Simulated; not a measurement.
# 1 ML Cr on Cu(001), 2 substrate layers, relaxed: exchange against strain, a fit and a prediction

One exchange coupling of 1 ML Cr on Cu(001), 2 substrate layers, relaxed was computed for several values of in-plane strain. Fit a simple law to all rows but one, and predict the row left out.

Calculated with an electronic-structure code; PBE; plane-wave spin-polarised DFT, collinear, PAW, exchange couplings from one run's states; PAW set soft_1.

### Step 1. Set-up

The cell holds 6 atoms: 4 Cu and 2 Cr. Its edges and angles: a = 5.112 Å, b = 3.615 Å, c = 17.618 Å, α = 90.0°, β = 90.0°, γ = 45.0°. Relaxed from a cell built as: pseudomorphic film on a typed substrate lattice, hard-sphere layer spacings, unrelaxed, 14 A of vacuum. Vacuum lies along c.

### Step 2. The reference run

input.yaml reads:

```yaml
crystal:
  lattice:
    - [5.112382, 0.0, 0.0]
    - [2.556191, 2.556191, 0.0]
    - [0.0, 0.0, 17.617692]
  atoms:
    - { symbol: Cu, position: [0.0, 0.0, 0.39691616] }
    - { symbol: Cu, position: [0.5, 0.0, 0.39691616] }
    - { symbol: Cu, position: [0.0, 0.5, 0.49843701] }
    - { symbol: Cu, position: [0.5, 0.5, 0.49843701] }
    - { symbol: Cr, position: [0.0, 0.0, 0.60457084], spin: 2.9 }
    - { symbol: Cr, position: [0.5, 0.0, 0.60457084], spin: -2.9 }
magnetization:
  spin_polarized: true
kpoints:
  mp_grid: { grid: [7, 14, 1] }
  band_path:
    path:
      - [0.0, 0.0, 0.0]
      - [-0.5, -0.5, 0.0]
      - [0.0, -0.5, 0.0]
      - [0.0, 0.0, 0.0]
    npoints: 11
hamiltonian:
  xc: pbe
  pseudopotentials: { kind: paw, paw: { folder: soft_1 } }
scf:
  occupations: { method: fermi_dirac, width: 0.05 }
  lower_state_search: "off"
output:
  write_bands: true
  eigenstates:
    nscf_kmesh: { grid: [9, 18, 1] }
    top_band: c78
    exchange_couplings: { magnetic: [{ species: Cr }] }
checkpoint:
  read: ground.run
```

Started as:

```
dft run input.yaml --threads 4 --pin off --max-ram 8192MiB --backend cpu --events-out ev --progress --plain --runs-dir out
```

Numbers of over 12 decimals in the logs are rounded to 6 here.

What it wrote:

```text
[...]
k-point 0 ↑: bands = [... 48 lower, 1.2225, 1.3843, 1.3843, 1.4855, 3.2615, 4.2306, 4.2306, 4.3620, ... 10 higher]
  k-point 1 ↑: bands = [... 48 lower, 1.0875, 1.3621, 1.3654, 1.6188, 3.2711, 4.1781, 4.3129, 4.3378, ... 10 higher]
  k-point 2 ↑: bands = [... 48 lower, 0.9709, 1.2937, 1.3274, 1.9143, 3.2319, 3.9896, 4.0938, 4.3128, ... 10 higher]
  k-point 19 ↓: bands = [... 48 lower, 1.1014, 1.2839, 1.4877, 1.5886, 2.3860, 2.5665, 3.3942, 3.6722, ... 10 higher]
[key lines of the parts left out:]
SCF converged after 3 iterations
Magnetization: 0.0000 μB (52.0000 up, 52.0000 down)
Free energy (F): -33252.378322 eV
Fermi energy:    2.263196 eV
```

Elapsed: 6.7 min, on 4 threads of Arm Neoverse V1, shared host; peak memory 2.8 GiB.

The state is antiferromagnetic, the couplings are taken by the formula for constrained moments, and E = −Σ J_ij e_i·e_j over ordered pairs of unit vectors. The series follows the Cr–Cr pairs at 2.56 Å that are the strongest in this run. The other runs scale the plane of the sheet and the atoms with it by 1 + ε, without relaxing, and converge the same order anew.

### Step 3. The series

| strain ε (%) | J (meV) | mean-field temperature (K) | largest moment (μB) | cheapest rotation on the mesh | gap |
| --- | --- | --- | --- | --- | --- |
| -4 | -91.3 | 2580 | 2.52 | not negative | none |
| -2 | ? | ? | ? | ? | ? |
| 0 | -83.65 | 2331 | 2.90 | not negative | none |
| +2 | -77.37 | 2153 | 3.06 | not negative | none |
| +4 | -70.52 | 1958 | 3.20 | not negative | none |

The cheapest rotation is the lowest energy of a small turn of the moments; a negative one marks a state that is not the lowest by its couplings. Wanted: J at strain ε = -2 %.

### Step 4. The fit

J is a net of several terms, and no law is assured; as a first guess try a power of the distance, |J| ∝ d^(−n), a straight line of ln|J| against ln(1 + ε): ln|J| = a + b ln(1 + ε), with n = −b.

| x = ln(1 + ε) | y = ln\|J\| | x − x̄ | y − ȳ | fit |
| --- | --- | --- | --- | --- |
| -0.04082 | 4.514 | -0.0454 | 0.128 | 4.529 |
| 0 | 4.427 | -0.00455 | 0.0403 | 4.401 |
| 0.01980 | 4.349 | 0.0153 | -0.0377 | 4.338 |
| 0.03922 | 4.256 | 0.0347 | -0.130 | 4.277 |

With x̄ = 0.004550 and ȳ = 4.386, least squares gives b = Σ(x − x̄)(y − ȳ)/Σ(x − x̄)² = -3.153 and a = ȳ − b x̄ = 4.401. At x = -0.02020 the line gives y = 4.464, so J = -86.9 meV.

### Step 5. Summary of results

```
J predicted by the fit                     : -86.9 meV
J of the withheld run                      : -88.6 meV
mean-field temperature of the withheld run : 2481 K
largest moment of the withheld run         : 2.72 μB
its cheapest rotation and gap              : not negative, none
```

In words: The fit predicts -86.9 meV, and the withheld run gave -88.6 meV: a miss of 2.0 %. The line holds the rows used within 3 % of J. The mean exponent is n = 3.2; between neighbouring rows it runs from 2.1 to 4.8. In 5 of the 5 runs the program gave no Tyablikov temperature (low dimensional).

**Limits.** Computed site moments are counted inside spheres whose size follows the cell. Atoms were strained with the cell and not relaxed. Temperatures are mean-field values for classical spins, which lie above the model's own transition. Against total energies, these couplings put the other orders at 179 meV («antiferro q=(0,1/2,0) +−», self-consistent 300) and 726 meV («ferro +», self-consistent 573) a magnetic atom above «antiferro q=(1/2,1/2,0) +−» (free energies at a smearing of 0.05 eV; pairs out to 7.7 Å, the last 1 Å of which moves the sums by up to 19 meV; q in fractions of the reciprocal vectors of the smallest cell). The program's own search for lower states was off in the run that this rests on.

[Logs and program files are shortened in this print: banners, set-up blocks, solver, clock and traceback lines can be left out without a mark of their own.]

[Logs are printed without paths, hosts, clocks, repeated set-up lines and the standing remarks that a program may print on its own settings, such as how far it seeks lower states.]

[Hosts, paths, dates, database ids (printed as entryN), source tags and the programs' standing remarks are cut or masked in the printed files.]

[Where a cell is said to come from a database of computed structures, the database is the Materials Project.]
